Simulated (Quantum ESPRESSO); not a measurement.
Records of electronic-structure calculations.

**Work function and surface energy of Ag(110) against thickness**

The cell holds 8 atoms: 8 Ag. Its edges and angles: a = 4.090 Å, b = 2.892 Å, c = 25.122 Å, α = 90.0°, β = 90.0°, γ = 90.0°. It derives from Ag. Vacuum lies along c.

```xyz
8
Lattice="4.0900 0.0000 0.0000 0.0000 2.8921 0.0000 0.0000 0.0000 25.1222" Properties=species:S:1:pos:R:3
Ag    2.0450    1.4460    7.5000
Ag    0.0000    0.0000    8.9460
Ag    2.0450    1.4460   10.3921
Ag    0.0000    0.0000   11.8381
Ag    2.0450    1.4460   13.2841
Ag    0.0000    0.0000   14.7302
Ag    2.0450    1.4460   16.1762
Ag    0.0000    0.0000   17.6222
```

```yaml
method: plane-wave DFT, PBE, GBRV ultrasoft pseudopotentials (and 1 further level or step)
program: Quantum ESPRESSO 7.5
settings_of_one_run: cutoff 40 Ry, smearing, Marzari-Vanderbilt smearing, smearing width 0.02 Ry, SCF threshold 1.00e-7, metal on, maxstep 100, builder fcc110, a 4.09, (3, 4, 5, 6, 7, 8) layers, vacuum 7.5, k 8, k2 10, gbrv-pbe-1.5 potentials, 8×10×1 k-mesh, assume isolated esm, esm bc bc1
cost: 2 runs, 42 min in all on 8 MPI ranks of Arm Neoverse V2, shared host (the runs of this entry)
notes: The slabs are cut from the bulk at the tabulated lattice constant and not relaxed; the surface energy comes from a straight line through the energies of all but the thinnest slab.
work_function_of_the_thickest_slab_pbe_gbrv_ultrasoft: 4.21 eV
unrelaxed_surface_energy_pbe_gbrv_ultrasoft: 0.92 J/m²
work_function_of_the_thickest_slab_pbe_sg15_norm_conserving: 4.17 eV
unrelaxed_surface_energy_pbe_sg15_norm_conserving: 0.92 J/m²
```

The thickest slab gives a work function of 4.21 eV and the series an unrelaxed surface energy of 0.92 J/m² (PBE, GBRV ultrasoft). The work function swings by 0.19 eV over 3 to 8 layers and by 0.05 eV over the last step; confined states crossing the Fermi level and the finite mesh both contribute.

[Logs are printed without paths, hosts, clocks, repeated set-up lines and the standing remarks that a program may print on its own settings, such as how far it seeks lower states.]

[Hosts, paths, dates, database ids (printed as entryN), source tags and the programs' standing remarks are cut or masked in the printed files.]

[Maps of the electrostatic potential energy from the unnamed code leave out the sawtooth potential of an applied field or a dipole correction, so their vacuum need not be flat; planar profiles and work functions include it.]
